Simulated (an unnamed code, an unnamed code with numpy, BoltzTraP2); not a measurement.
# Ca2C (invented, antifluorite type): deformation potentials from strained cells, part 2 of 2

Wanted: volume and shear deformation potentials of Ca2C (invented, antifluorite type), with elastic constants from the same runs. The cell was relaxed beforehand at this level; its volume lies 12.8 % over that of the starting entry.

unnamed code; DFT LDA, scalar-relativistic, plane waves, PAW.

So far. Step 7 (Strained cell: along z, -0.5 %): The run ends at a pressure of 0.31 GPa.

### Step 9. Strained cell: shear along [111], -0.5 %

The same strain reversed: the difference of the two runs gives the linear term.

The cell differs from the one that the last finished run ended in (a 4.347 → 4.304 Å, b 4.347 → 4.304 Å, c 4.347 → 4.304 Å, α 59.3 → 60.7°, β 59.3 → 60.7°, γ 59.3 → 60.7°).

The input, input.yaml:

```yaml
crystal:
  lattice:
    - [-0.0305843812, 3.0431459313, 3.0431459313]
    - [3.0431459313, -0.0305843812, 3.0431459313]
    - [3.0431459313, 3.0431459313, -0.0305843812]
  atoms:
    - { symbol: C, position: [0.0, 0.0, 0.0] }
    - { symbol: Ca, position: [0.25, 0.25, 0.25] }
    - { symbol: Ca, position: [0.75, 0.75, 0.75] }
kpoints:
  mp_grid: { grid: [8, 8, 8] }
hamiltonian:
  xc: lda
scf:
  occupations: { method: gaussian, width: 0.01 }
  n_extra_bands: 7
output:
  forces: true
  stress: true
  eigenvalues: true
  eigenstates:
    kpoints:
      - [0.0, 0.5, 0.5]
      - [0.5, 0.0, 0.5]
      - [0.5, 0.5, 0.0]
      - [0.0, 0.5, 0.5]
      - [0.5, 0.0, 0.5]
      - [0.5, 0.5, 0.0]
  write_potential: true
  volumetric_format: npy
relax:
  adjacent_minimum: "off"
  f_tol: 0.002
  max_steps: 30
```

Run with:

```bash
> dft run input.yaml --threads 2 --pin off --max-ram 5120MiB --backend cpu --events-out ev --progress --plain --runs-dir out
```

Numbers of over 12 decimals in the logs are rounded to 6 here.

Output:

```text
[...]
Crystal: 3 atoms, lattice volume = 57.213 Å³
Basis set: ecut = 420 eV, 1127 PW (Γ)
Bands: 19, of which v1, the nominal top of the filled ones, is band 12 counted from 1 (11 counted from 0)
Symmetry: 12 space group operations
[...]
k-points: 65 of 512
[...]
k-point 64: bands = [... 8 lower, 0.4787, 6.1921, 7.6079, 7.6079, 10.7581, 11.0541, 11.0541, 12.5260, ... 3 higher]
--- Relaxed structure (3 steps of the walk, 2 accepted, 0 SCFs on fresh bases) ---
  F+E_penalty+E_count = -3787.48757396 eV   max|allowed force component| = 2.518e-5 eV/Å
  atoms:
    - { symbol: C, position: [0, 0, 0] }
    - { symbol: Ca, position: [0.250210, 0.250210, 0.250210] }
    - { symbol: Ca, position: [0.749790, 0.749790, 0.749790] }
[key lines of the parts left out:]
SCF converged after 6 iterations
Free energy (F): -3787.487574 eV
Fermi energy:    8.201387 eV
P = ⅓ Tr σ = 0.0011 GPa (0.011 kbar)
```

Run time: 8.7 s. Hardware: 2 threads of Arm Neoverse N1, shared host; peak memory 0.34 GiB; 17 s of CPU time.

From the run's Fermi level; bands 1 to 12 are filled. Levels at the listed points:

```
 k1   k2   k3  band 10 (eV)  band 11 (eV)  band 12 (eV)  band 13 (eV)  band 14 (eV)  band 15 (eV)
  0  0.5  0.5        -2.224       -0.0813       -0.0515        0.0515         2.332          2.47
0.5    0  0.5        -2.224       -0.0813       -0.0515        0.0515         2.332          2.47
0.5  0.5    0        -2.224       -0.0813       -0.0515        0.0515         2.332          2.47
  0  0.5  0.5        -2.224       -0.0813       -0.0515        0.0515         2.332          2.47
0.5    0  0.5        -2.224       -0.0813       -0.0515        0.0515         2.332          2.47
0.5  0.5    0        -2.224       -0.0813       -0.0515        0.0515         2.332          2.47
```

### Step 10. Deformation potentials

Levels of different cells share no zero. Differences between bands need none; single edges are taken against the potential at the nuclei and a deep semicore band.

This step: DFT LDA, scalar-relativistic, plane waves, PAW (unnamed code with numpy post-processing).

This step gave:

- bulk modulus: 63.1 GPa
- conduction volume potential: 3.057 eV, from the deepest semicore band
- valence volume potential: 1.749 eV, from the deepest semicore band
- C11: 153.1 GPa
- C12: 18 GPa
- C44: 18.6 GPa
- Ξu of the X valleys: -4.749 eV, Herring-Vogt Xi_u of that conduction valley
- volume deformation potential of the gap: 1.307 eV, dE_gap/dlnV
- pressure coefficient of the gap: -20.7 meV/GPa

Central differences at +-0.005; hydro per unit volume strain; trig: xy = yz = xz; mean over a degenerate set; potential at the nuclei: smooth potential under a Gaussian of 0.2 Å, mean over atoms; neither reference gives absolute potentials. Deformation, by row:

```
strain        band  point  kx (Å⁻¹)  ky (Å⁻¹)  kz (Å⁻¹)  dE/d(strain), from the electrostatic potential at the nuclei (eV)  the same from the deepest semicore band (eV)  lowest branch less the mean (eV)  highest branch less the mean (eV)
 hydro  conduction      X    -1.027         0         0                                                              4.003                                         3.057                                 -                                  -
 hydro     valence      X    -1.027         0         0                                                              2.695                                         1.749                                 0                                  0
    zz  conduction      X    -1.027         0         0                                                              5.579                                         4.638                                 -                                  -
    zz  conduction      X         0         0    -1.027                                                               0.83                                        -0.112                                 -                                  -
    zz     valence      X    -1.027         0         0                                                              1.548                                         0.607                            -0.953                              0.953
    zz     valence      X         0         0    -1.027                                                              4.969                                         4.027                                 0                                  0
  trig  conduction      X    -1.027         0         0                                                             -0.006                                        -0.006                                 -                                  -
  trig     valence      X    -1.027         0         0                                                             -0.003                                        -0.003                            -2.844                              2.844
```

One per cent more volume, by uniform scaling, moves the gap of 0.12 eV by +13 meV.

### Step 11. Summary of results

```yaml
bulk_modulus: 63.1 GPa
conduction_volume_potential: 3.057 eV, from the deepest semicore band
valence_volume_potential: 1.749 eV, from the deepest semicore band
c11: 153.1 GPa
c12: 18 GPa
c44: 18.6 GPa
u_of_the_x_valleys: -4.749 eV, Herring-Vogt Xi_u of that conduction valley
volume_deformation_potential_of_the_gap: 1.307 eV, dE_gap/dlnV
pressure_coefficient_of_the_gap: -20.7 meV/GPa
```

The gap changes by 1.31 eV per unit of uniform volume strain, and by -21 meV per GPa of hydrostatic pressure. Uniform shrinking of the cell narrows the gap. A stretch along a cube axis splits the equivalent conduction valleys, which repopulates them and changes the conductivity mass. Differences between bands need no reference. Shifts of a single edge depend on the reference, and neither one used here is absolute. The structure was built on a prototype and is not known to exist; its stability against other structures was not tested. The gap is so small that the bands are nearly linear at the steps used, so light masses are not given.

[Launcher and loader lines and one remark on files are left out of these logs.]

[Logs are printed without paths, hosts, clocks, repeated set-up lines and the standing remarks that a program may print on its own settings, such as how far it seeks lower states.]

[Hosts, paths, dates, database ids (printed as entryN), source tags and the programs' standing remarks are cut or masked in the printed files.]
